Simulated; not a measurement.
# 1T-NiO2 bilayer (AA) in a perpendicular field, part 3 of 4

What dipole does a perpendicular field induce in the 1T-NiO2 bilayer (AA), and does the gap follow? A positive field points along +c.

Plane-wave DFT, r2SCAN-D4, built-in PAW (the session's first sound run).

So far, gap along the path (eV): step 3 (atoms held, field 0) 1.51; step 5 (field -0.03 V/Å) 1.51; step 6 (field 0.15 V/Å) 1.47; step 7 (field 0.25 V/Å) 1.41; step 8 (field -0.25 V/Å) 1.41.

## 9. Response, atoms held

This step: plane-wave DFT, r2SCAN-D4, built-in PAW; response to a field along the normal, atoms held.

The dipoles give the slope, and the difference of two potentials shows where the field is screened.

This step gave:

* equivalent conductor thickness p/(ε₀AE): 6.328 Å
* distance between the outer atoms: 6.298 Å

Table of dipole of the cell by applied field:

| applied field (V/Å) | dipole of the cell (e·Å) |
| --- | --- |
| -0.250 | -0.0583 |
| -0.030 | -0.00699 |
| 0.000 | 0 |
| 0.030 | 0.00699 |
| 0.150 | 0.0350 |
| 0.250 | 0.0583 |

Local field over the applied field, running mean. From the potentials at -0.03 and 0.03 V/Å; running mean over 2.5 Å. Table of local field over applied field by z:

| z (Å) | local field over applied field |
| --- | --- |
| 5 | 1.000 |
| 6 | 0.994 |
| 7 | 0.931 |
| 8 | 0.665 |
| 9 | 0.299 |
| 10 | 0.107 |
| 11 | 0.244 |
| 12 | 0.391 |
| 13 | 0.305 |
| 14 | 0.119 |
| 15 | 0.206 |
| 16 | 0.554 |
| 17 | 0.874 |
| 18 | 0.987 |
| 19 | 0.999 |
| 20 | 1.000 |

The induced electron density oscillates, so the rows of the table below give means over windows of 1 Å about each position, cut where the curve ends. Its maxima inside the range that stand out by 2 % of the span (Å: e/Å³ per V/Å): 8.4: 0.00391, 9.2: 0.00253, 11.1: -0.00158, 12.8: 0.00265, 13.5: 0.00207, 15.4: -0.00213. Its minima: 8.9: 0.00213, 10.8: -0.00207, 11.5: -0.00265, 13.2: 0.00158, 15.1: -0.00253, 15.9: -0.00391.

Electrons, planar mean, per unit field. Table of induced electron density by z; means over each step:

z (Å), induced electron density (e/Å³ per V/Å) and a bar from the least value:
```
        5    0.00000 ################
        6    0.00003 ################
        7    0.00037 ##################
        8    0.00264 ##############################
        9    0.00227 ############################
       10   -0.00003 ################
       11   -0.00193 ######
       12   -0.00066 #############
       13    0.00209 ###########################
       14    0.00061 ###################
       15   -0.00146 #########
       16   -0.00310 
       17   -0.00076 ############
       18   -0.00006 ################
       19    0.00000 ################
       20    0.00000 ################
```

The smaller of the gaps on the path and on the k-mesh, counted as 0 under 0.03 eV. The gap by applied field:

```csv
applied field (V/Å),gap (eV)
-0.250,1.41
-0.030,1.51
0.000,1.51
0.030,1.51
0.150,1.47
0.250,1.41
```

By hand: between -0.03 and 0.03 V/Å the dipole changes by 0.01398 e·Å, a slope of 0.2330 e·Å²/V. A perfect conductor of thickness t has p = ε₀AEt, so t = 180.95 × 0.2330 / 6.661 = 6.33 Å (e/ε₀ = 180.95 V·Å, A in Å²).

The induced dipole is that of a conductor 6.33 Å thick.

## 10. Field on, atoms free, field 0.1 V/Å

This step: plane-wave DFT, r2SCAN-D4, built-in PAW.

Now the atoms may follow the field. A weak field makes forces of meV/Å to tens of meV/Å, so the force tolerance is set well below the usual one.

input.yaml

```yaml
crystal:
  lattice:
    - [2.7733574776, 0.0, 0.0]
    - [-1.3866787388, 2.4017980294, 0.0]
    - [0.0, 0.0, 24.2980209583]
  atoms:
    - { symbol: O, position: [0.6666666667, 0.3333333333, 0.3704005365] }
    - { symbol: Ni, position: [0.0, 0.0, 0.4091035948] }
    - { symbol: O, position: [0.3333333333, 0.6666666667, 0.4477261132] }
    - { symbol: O, position: [0.6666666667, 0.3333333333, 0.5522738868] }
    - { symbol: Ni, position: [0.0, 0.0, 0.5908964052] }
    - { symbol: O, position: [0.3333333333, 0.6666666667, 0.6295994635] }
kpoints:
  mp_grid: { grid: [12, 12, 1] }
hamiltonian:
  xc: r2scan
  dispersion: d4
scf:
  occupations: { method: fermi_dirac, width: 0.02585 }
  convergence: { dr2_threshold: 1.0e-10 }
efield:
  axis: 3
  dipole_correction: true
  ramp_position: 0.9325
  ramp_width: 0.135
  amplitude: 0.1
relax:
  f_tol: 0.001
  max_steps: 60
output:
  write_potential: true
  write_density: true
  volumetric_format: npy
```

Launch:

```sh
> dft run input.yaml --threads 4 --pin off --max-ram 6144MiB --backend cpu --events-out ev --progress --plain --runs-dir out
```

Numbers of over 12 decimals in the logs are rounded to 6 here.

The log of the run:

```text
[...]
Crystal: 6 atoms, lattice volume = 161.850 Å³
Basis set: ecut = 500 eV, 4085 PW (Γ), exchange–correlation on 96×96×720 points (64 copies of the dense FFT grid, shifted against one another)
Bands: 36, of which v1, the nominal top of the filled ones, is band 30 counted from 1 (29 counted from 0)
Symmetry: 6 space group operations
k-points: 19 of 144 (time reversal used)
[...]
SCF iter   1: F=—  HF=-13959.989922 eV  |F-HF|=—  |Δ(HF+E_count)|=         —  Δρ=1.87e-2  dr2=4.92e-1  dr2_τ=3.04e-1  ethr=1.77e-3  p=0.000 e·Å  D=5.43e-14 V/Å  ΔV_dip=-0.00 eV  dr2_dipole=1.88e-2  V_vac-E_F(+/−)=8.58/6.55 eV  ⟨swp⟩=10.2  Hψ=3513  notcnv=0
[...]
SCF iter  19: F=-13960.163039 eV  HF=-13960.163039 eV  |F-HF|=1.24e-10  |Δ(HF+E_count)|=  2.86e-10  Δρ=1.59e-7  dr2=2.31e-11  dr2_τ=1.77e-12  ethr=1.00e-12  p=0.023 e·Å  D=2.60e-2 V/Å  ΔV_dip=-0.63 eV  dr2_dipole=3.03e-13  V_vac-E_F(+/−)=8.43/7.03 eV  ⟨swp⟩=6.7  Hψ=4468  notcnv=0
SCF 1 converged in 19 iterations: F = -13960.163039 eV  dr2 = 2.31e-11
[...]
relax step   1: F+E_penalty+E_count = -13960.16303923 eV  Δ(F+E_penalty+E_count) = +0.000e0 eV  max|allowed force component| = 1.747e-2 eV/Å  Δτ_max = 0.0000 Å  (19 SCF iters, accepted)
[...]
SCF iter  10: F=-13960.163046 eV  HF=-13960.163046 eV  |F-HF|=1.06e-10  |Δ(HF+E_count)|=  2.91e-11  Δρ=2.30e-7  dr2=5.72e-11  dr2_τ=1.91e-12  ethr=1.00e-12  p=0.023 e·Å  D=2.61e-2 V/Å  ΔV_dip=-0.64 eV  dr2_dipole=4.50e-13  V_vac-E_F(+/−)=8.43/7.04 eV  ⟨swp⟩=8.1  Hψ=4269  notcnv=0
SCF 2 converged in 10 iterations: F = -13960.163046 eV  dr2 = 5.72e-11
relax step   2: F+E_penalty+E_count = -13960.16304554 eV  Δ(F+E_penalty+E_count) = -6.311e-6 eV  max|allowed force component| = 9.369e-3 eV/Å  Δτ_max = 0.0003 Å  (10 SCF iters, accepted)
SCF iter   1: F=—  HF=-13960.163009 eV  |F-HF|=—  |Δ(HF+E_count)|=         —  Δρ=8.00e-5  dr2=2.06e-6  dr2_τ=1.04e-5  ethr=3.63e-8  p=0.023 e·Å  D=2.61e-2 V/Å  ΔV_dip=-0.64 eV  dr2_dipole=1.83e-9  V_vac-E_F(+/−)=8.43/7.04 eV  ⟨swp⟩=2.1  Hψ=1543  notcnv=0  defer=38
[...]
SCF iter   9: F=-13960.163048 eV  HF=-13960.163048 eV  |F-HF|=3.60e-10  |Δ(HF+E_count)|=  1.24e-10  Δρ=3.17e-7  dr2=4.76e-11  dr2_τ=3.69e-12  ethr=1.00e-12  p=0.023 e·Å  D=2.62e-2 V/Å  ΔV_dip=-0.64 eV  dr2_dipole=6.81e-13  V_vac-E_F(+/−)=8.43/7.04 eV  ⟨swp⟩=6.9  Hψ=4714  notcnv=0
SCF 3 converged in 9 iterations: F = -13960.163048 eV  dr2 = 4.76e-11
relax step   3: F+E_penalty+E_count = -13960.16304805 eV  Δ(F+E_penalty+E_count) = -2.513e-6 eV  max|allowed force component| = 1.093e-4 eV/Å  Δτ_max = 0.0003 Å  (9 SCF iters, accepted)
[...]
the band table was solved once a step of the walk had ended and its energy, with any forces and stress, was formed, with the checks that follow a solve (4768 applications of the Hamiltonian). They found nothing against the state; the energy, forces and stress were not computed again (output.eigenvalues in the input reference)
[...]
SCF iter   4: F=-13960.163048 eV  HF=-13960.163048 eV  |F-HF|=4.91e-11  |Δ(HF+E_count)|=  2.44e-10  Δρ=1.60e-7  dr2=3.45e-11  dr2_τ=1.37e-12  ethr=1.00e-12  p=0.023 e·Å  D=2.62e-2 V/Å  ΔV_dip=-0.64 eV  dr2_dipole=1.82e-12  V_vac-E_F(+/−)=8.43/7.04 eV  ⟨swp⟩=6.9  Hψ=4087  notcnv=0
SCF 4 converged in 4 iterations: F = -13960.163048 eV  dr2 = 3.45e-11
[...]
SCF converged after 4 iterations
Free energy (F): -13960.163048 eV
[...]
Internal energy: -13960.163048 eV  (E = F + TS)
E sigma→0 (E₀):  -13960.163048 eV
Fermi energy:    -1.878236 eV
Dipole field:    D = 0.026246 V/Å  (p = 0.023476 e·Å, saw-weighted, corrected)
Work function:   not extracted (applied field tilts the vacuum); planar V_es + V_field profile in the machine report
[...]
--- Forces (eV/Å), atoms counted from 1 ---
  atom   1  O      0.00000000     0.00000000     0.00001507
  atom   2  Ni     0.00000000     0.00000000    -0.00004038
  atom   3  O      0.00000000     0.00000000     0.00010627
  atom   4  O      0.00000000     0.00000000    -0.00009148
  atom   5  Ni     0.00000000     0.00000000    -0.00003546
  atom   6  O     -0.00000000     0.00000000     0.00004312
  max |Σ_I F_I| component: 2.87e-6 eV/Å
--- Band table (eV; the first three rows and the last of 19) ---
  k-point 0: bands = [... 26 lower, -3.4948, -3.4948, -3.0608, -2.7771, 0.0763, 0.0763, 0.1906, 0.1906, ... 2 higher]
  k-point 1: bands = [... 26 lower, -3.4193, -3.4076, -2.9703, -2.6730, -0.1613, -0.0502, 0.0257, 0.1410, ... 2 higher]
  k-point 2: bands = [... 26 lower, -3.3155, -3.2081, -2.9661, -2.6689, -0.7011, -0.5752, -0.0768, 0.0411, ... 2 higher]
  k-point 18: bands = [... 26 lower, -3.6381, -3.6370, -3.5067, -3.4927, -0.7516, -0.7409, -0.5280, -0.5234, ... 2 higher]
--- Relaxed structure (3 steps of the walk, 3 accepted, 0 SCFs on fresh bases) ---
  F+E_penalty+E_count = -13960.16304805 eV   max|allowed force component| = 1.093e-4 eV/Å
  atoms:
    - { symbol: O, position: [0.666667, 0.333333, 0.370387] }
    - { symbol: Ni, position: [0, 0, 0.409115] }
    - { symbol: O, position: [0.333333, 0.666667, 0.447722] }
    - { symbol: O, position: [0.666667, 0.333333, 0.552273] }
    - { symbol: Ni, position: [0, 0, 0.590912] }
    - { symbol: O, position: [0.333333, 0.666667, 0.629592] }
```

The job ended after 31 s (4 threads of Arm Neoverse V1, shared host; peak memory 0.89 GiB; 2 min of CPU time).

No atom moved by 0.005 Å in the relaxation.

Numbers from this step:

```
gap on the k-mesh       : 1.518 eV
dipole along the normal : 0.02348 e·Å
```

The relaxation took 3 steps and lowered the energy by 8.8e-6 eV; the largest force on the free atoms ends at 1.1e-4 eV/Å.

The dipole is 0.0235 e·Å, and the gap on the mesh 1.518 eV.

## 11. Relaxing in the field, field -0.1 V/Å

The opposite sign, again from the field-free geometry; the difference of the two cancels what relaxes without a field.

input.yaml, as its differences from that of step 10:

```diff
@@ -25,3 +25,3 @@
   ramp_width: 0.135
-  amplitude: 0.1
+  amplitude: -0.1
 relax:
```

The log of the run:

```text
[...]
Crystal: 6 atoms, lattice volume = 161.850 Å³
Basis set: ecut = 500 eV, 4085 PW (Γ), exchange–correlation on 96×96×720 points (64 copies of the dense FFT grid, shifted against one another)
Bands: 36, of which v1, the nominal top of the filled ones, is band 30 counted from 1 (29 counted from 0)
Symmetry: 6 space group operations
k-points: 19 of 144 (time reversal used)
[...]
F+E_penalty+E_count = -13960.16304805 eV   max|allowed force component| = 1.077e-4 eV/Å
  atoms:
    - { symbol: O, position: [0.666667, 0.333333, 0.370409] }
    - { symbol: Ni, position: [0, 0, 0.409088] }
    - { symbol: O, position: [0.333333, 0.666667, 0.447727] }
    - { symbol: O, position: [0.666667, 0.333333, 0.552278] }
    - { symbol: Ni, position: [0, 0, 0.590885] }
    - { symbol: O, position: [0.333333, 0.666667, 0.629612] }
[key lines of the parts left out:]
SCF converged after 4 iterations
Free energy (F): -13960.163048 eV
Fermi energy:    -1.878235 eV
Dipole field:    D = -0.026248 V/Å  (p = -0.023477 e·Å, saw-weighted, corrected)
```

The job ended after 31 s (4 threads; peak memory 0.89 GiB).

Hardly anything moved in the relaxation; the energy changed by under 0.2 meV an atom.

This step gave:

| Property | Result |
| --- | --- |
| dipole along the normal | -0.02348 e·Å |

The relaxation took 3 steps and lowered the energy by 8.8e-6 eV; the largest force on the free atoms ends at 1.1e-4 eV/Å.

The dipole is -0.0235 e·Å, and the gap on the mesh 1.518 eV.

## 12. Response, atoms relaxed

This step: plane-wave DFT, r2SCAN-D4, built-in PAW; response to a field along the normal, atoms relaxed.

The same analysis on the two relaxed runs holds the ionic part too; their mesh is coarser, so small differences from the held value can come from that.

This step gave:

* equivalent conductor thickness p/(ε₀AE): 6.378 Å

Table of dipole of the cell by applied field:

```
applied field (V/Å)  dipole of the cell (e·Å)
            -0.1000                   -0.0235
             0.1000                    0.0235
```

Local field over the applied field, running mean. From the potentials at -0.1 and 0.1 V/Å; running mean over 2.5 Å. The local field over applied field by z:

z (Å), local field over applied field and a bar:
```
        5       1.00 ##############################
        6       0.99 ##############################
        7       0.92 ###########################
        8       0.70 ####################
        9       0.26 ######
       10       0.11 
       11       0.21 ####
       12       0.42 ###########
       13       0.31 #######
       14       0.09 
       15       0.16 ##
       16       0.60 #################
       17       0.86 #########################
       18       0.99 ##############################
       19       1.00 ##############################
       20       1.00 ##############################
```

The induced electron density oscillates, so the rows of the table below give means over windows of 1.75 Å about each position, cut where the curve ends. Its maxima inside the range that stand out by 2 % of the span (Å: e/Å³ per V/Å): 8.5: 0.00703, 10.1: 0.0250, 12.8: 0.00304, 14.6: 0.0280. Its minima: 9.7: -0.0275, 11.3: -0.00314, 14.2: -0.0255, 15.8: -0.00693.

Electrons, planar mean, per unit field. Table of induced electron density by z; means over each step:

z (Å), induced electron density (e/Å³ per V/Å) and a bar from the least value:
```
     4.92     0.0000 #################
     6.67     0.0003 ##################
     8.42     0.0029 ##############################
    10.17    -0.0005 ##############
    11.92    -0.0007 ##############
    13.67    -0.0037 
    15.42     0.0025 ############################
    17.17    -0.0008 #############
    18.92     0.0000 #################
```

The induced dipole is that of a conductor 6.38 Å thick.

## 13. Same geometry, cutoff 420 eV, functional LDA

This step: plane-wave DFT, LDA, built-in PAW.

The geometry is kept and the functional is LDA; other changes against the main runs: SCF threshold 1.0e-10 → 1.0e-09 eV, cutoff 500 → 420, k-mesh 18×18×1 → 12×12×1 and no dispersion term, which doesn't act on the electrons.

input.yaml, as its differences from that of step 11:

```diff
@@ -15,7 +15,6 @@
 hamiltonian:
-  xc: r2scan
-  dispersion: d4
+  xc: lda
 scf:
   occupations: { method: fermi_dirac, width: 0.02585 }
-  convergence: { dr2_threshold: 1.0e-10 }
+  convergence: { dr2_threshold: 1.0e-09 }
 efield:
@@ -25,6 +24,3 @@
   ramp_width: 0.135
-  amplitude: -0.1
-relax:
-  f_tol: 0.001
-  max_steps: 60
+  amplitude: 0.1
 output:
```

The log of the run:

```text
[...]
Crystal: 6 atoms, lattice volume = 161.850 Å³
Basis set: ecut = 420 eV, 3177 PW (Γ)
Bands: 36, of which v1, the nominal top of the filled ones, is band 30 counted from 1 (29 counted from 0)
Symmetry: 6 space group operations
k-points: 19 of 144 (time reversal used)
[...]
SCF iter   1: F=—  HF=-13764.951059 eV  |F-HF|=—  |Δ(HF+E_count)|=         —  Δρ=1.37e-1  dr2=2.00e1  ethr=3.10e-3  p=0.029 e·Å  D=3.30e-2 V/Å  ΔV_dip=-0.80 eV  dr2_dipole=2.84e-4  V_vac-E_F(+/−)=8.83/7.60 eV  ⟨swp⟩=9.5  Hψ=3287  notcnv=0
[...]
SCF iter  18: F=-13761.971718 eV  HF=-13761.971718 eV  |F-HF|=3.60e-10  |Δ(HF+E_count)|=  4.29e-10  Δρ=5.54e-7  dr2=4.94e-10  ethr=1.67e-12  p=0.024 e·Å  D=2.73e-2 V/Å  ΔV_dip=-0.66 eV  dr2_dipole=5.23e-11  V_vac-E_F(+/−)=8.35/6.98 eV  ⟨swp⟩=13.4  Hψ=2480  notcnv=0
SCF 1 converged in 18 iterations: F = -13761.971718 eV  dr2 = 4.94e-10
[...]
SCF converged after 18 iterations
Free energy (F): -13761.971718 eV
[...]
Internal energy: -13761.971718 eV  (E = F + TS)
E sigma→0 (E₀):  -13761.971718 eV
Fermi energy:    -1.827496 eV
Dipole field:    D = 0.027285 V/Å  (p = 0.024405 e·Å, saw-weighted, corrected)
Work function:   not extracted (applied field tilts the vacuum); planar V_es + V_field profile in the machine report
[...]
--- Band table (eV; the first three rows and the last of 19) ---
  k-point 0: bands = [... 26 lower, -3.4559, -3.4559, -2.6510, -2.4103, -0.1282, -0.1282, -0.0361, -0.0361, ... 2 higher]
  k-point 1: bands = [... 26 lower, -3.3390, -3.2991, -2.5969, -2.3389, -0.3677, -0.2791, -0.1874, -0.0937, ... 2 higher]
  k-point 2: bands = [... 26 lower, -3.1063, -3.0922, -2.6027, -2.3498, -0.9161, -0.8082, -0.3095, -0.2124, ... 2 higher]
  k-point 18: bands = [... 26 lower, -3.1728, -3.1677, -3.0644, -3.0509, -0.9900, -0.9805, -0.7707, -0.7636, ... 2 higher]
```

Wall time 6.5 s (4 threads); peak memory 0.45 GiB; 25 s of CPU time.

This step gave:

| Property | Result |
| --- | --- |
| dipole along the normal | 0.02440 e·Å |

The dipole is 0.0244 e·Å.

## 14. Same geometry, cutoff 420 eV, functional LDA (run 2)

The same run in the opposite field.

input.yaml, as its differences from that of step 13:

```diff
@@ -24,3 +24,3 @@
   ramp_width: 0.135
-  amplitude: 0.1
+  amplitude: -0.1
 output:
```

The log of the run:

```text
[...]
Crystal: 6 atoms, lattice volume = 161.850 Å³
Basis set: ecut = 420 eV, 3177 PW (Γ)
Bands: 36, of which v1, the nominal top of the filled ones, is band 30 counted from 1 (29 counted from 0)
Symmetry: 6 space group operations
k-points: 19 of 144 (time reversal used)
[...]
k-point 0: bands = [... 26 lower, -3.4559, -3.4559, -2.6510, -2.4103, -0.1282, -0.1282, -0.0361, -0.0361, ... 2 higher]
  k-point 1: bands = [... 26 lower, -3.3390, -3.2991, -2.5969, -2.3388, -0.3677, -0.2791, -0.1874, -0.0937, ... 2 higher]
  k-point 2: bands = [... 26 lower, -3.1063, -3.0922, -2.6027, -2.3498, -0.9161, -0.8082, -0.3095, -0.2124, ... 2 higher]
  k-point 18: bands = [... 26 lower, -3.1728, -3.1678, -3.0644, -3.0509, -0.9900, -0.9805, -0.7707, -0.7636, ... 2 higher]
[key lines of the parts left out:]
SCF converged after 18 iterations
Free energy (F): -13761.971718 eV
Fermi energy:    -1.827495 eV
Dipole field:    D = -0.027290 V/Å  (p = -0.024409 e·Å, saw-weighted, corrected)
```

Elapsed: 6.4 s, on 4 threads; peak memory 0.45 GiB.

The dipole is -0.0244 e·Å.

## 15. Response at this level

This step: plane-wave DFT, LDA, built-in PAW; response to a field along the normal, atoms held.

The two signs of the field give the slope at this level.

Numbers from this step:

```
equivalent conductor thickness p/(ε₀AE) : 6.630 Å
```

The induced dipole is that of a conductor 6.63 Å thick.

## 16. Same geometry, cutoff 420 eV, functional PBE

This step: plane-wave DFT, PBE, built-in PAW.

The geometry is kept and the functional is PBE; other changes against the main runs: SCF threshold 1.0e-10 → 1.0e-09 eV, cutoff 500 → 420, k-mesh 18×18×1 → 12×12×1 and no dispersion term, which doesn't act on the electrons.

input.yaml, as its differences from that of step 14:

```diff
@@ -15,3 +15,3 @@
 hamiltonian:
-  xc: lda
+  xc: pbe
 scf:
@@ -24,3 +24,3 @@
   ramp_width: 0.135
-  amplitude: -0.1
+  amplitude: 0.1
 output:
```

The log of the run:

```text
[...]
Crystal: 6 atoms, lattice volume = 161.850 Å³
Basis set: ecut = 420 eV, 3177 PW (Γ)
Bands: 36, of which v1, the nominal top of the filled ones, is band 30 counted from 1 (29 counted from 0)
Symmetry: 6 space group operations
k-points: 19 of 144 (time reversal used)
[...]
k-point 0: bands = [... 26 lower, -3.0775, -3.0775, -2.3645, -2.1256, 0.2748, 0.2748, 0.3751, 0.3751, ... 2 higher]
  k-point 1: bands = [... 26 lower, -2.9706, -2.9386, -2.3021, -2.0458, 0.0394, 0.1364, 0.2190, 0.3206, ... 2 higher]
  k-point 2: bands = [... 26 lower, -2.7692, -2.7371, -2.3038, -2.0501, -0.4977, -0.3830, 0.1043, 0.2088, ... 2 higher]
  k-point 18: bands = [... 26 lower, -2.8902, -2.8864, -2.7753, -2.7626, -0.5594, -0.5503, -0.3447, -0.3377, ... 2 higher]
[key lines of the parts left out:]
SCF converged after 17 iterations
Free energy (F): -13943.421587 eV
Fermi energy:    -1.464146 eV
Dipole field:    D = 0.026895 V/Å  (p = 0.024056 e·Å, saw-weighted, corrected)
```

Wall time 6.3 s (4 threads); peak memory 0.46 GiB; 24 s of CPU time.

The dipole is 0.0241 e·Å.

## 17. Same geometry, cutoff 420 eV, functional PBE (run 2)

The same run in the opposite field.

input.yaml, as its differences from that of step 16:

```diff
@@ -24,3 +24,3 @@
   ramp_width: 0.135
-  amplitude: 0.1
+  amplitude: -0.1
 output:
```

The log of the run:

```text
[...]
Crystal: 6 atoms, lattice volume = 161.850 Å³
Basis set: ecut = 420 eV, 3177 PW (Γ)
Bands: 36, of which v1, the nominal top of the filled ones, is band 30 counted from 1 (29 counted from 0)
Symmetry: 6 space group operations
k-points: 19 of 144 (time reversal used)
[...]
k-point 0: bands = [... 26 lower, -3.0775, -3.0775, -2.3645, -2.1256, 0.2748, 0.2748, 0.3751, 0.3751, ... 2 higher]
  k-point 1: bands = [... 26 lower, -2.9706, -2.9386, -2.3021, -2.0458, 0.0394, 0.1364, 0.2190, 0.3206, ... 2 higher]
  k-point 2: bands = [... 26 lower, -2.7692, -2.7371, -2.3038, -2.0501, -0.4977, -0.3830, 0.1043, 0.2088, ... 2 higher]
  k-point 18: bands = [... 26 lower, -2.8902, -2.8863, -2.7753, -2.7626, -0.5594, -0.5503, -0.3447, -0.3377, ... 2 higher]
[key lines of the parts left out:]
SCF converged after 17 iterations
Free energy (F): -13943.421587 eV
Fermi energy:    -1.464146 eV
Dipole field:    D = -0.026894 V/Å  (p = -0.024055 e·Å, saw-weighted, corrected)
```

It took 6.4 s on 4 threads; peak memory 0.46 GiB.

The dipole is -0.0241 e·Å.

## 18. Response at this level

This step: plane-wave DFT, PBE, built-in PAW; response to a field along the normal, atoms held.

The induced dipole is that of a conductor 6.53 Å thick.

(Continued in part 4 of 4.)

[Logs are printed without paths, hosts, clocks, repeated set-up lines and the standing remarks that a program may print on its own settings, such as how far it seeks lower states.]

[Hosts, paths, dates, database ids (printed as entryN), source tags and the programs' standing remarks are cut or masked in the printed files.]

[Maps of the electrostatic potential energy from the program leave out the sawtooth potential of an applied field or a dipole correction, so their vacuum need not be flat; planar profiles and work functions include it.]
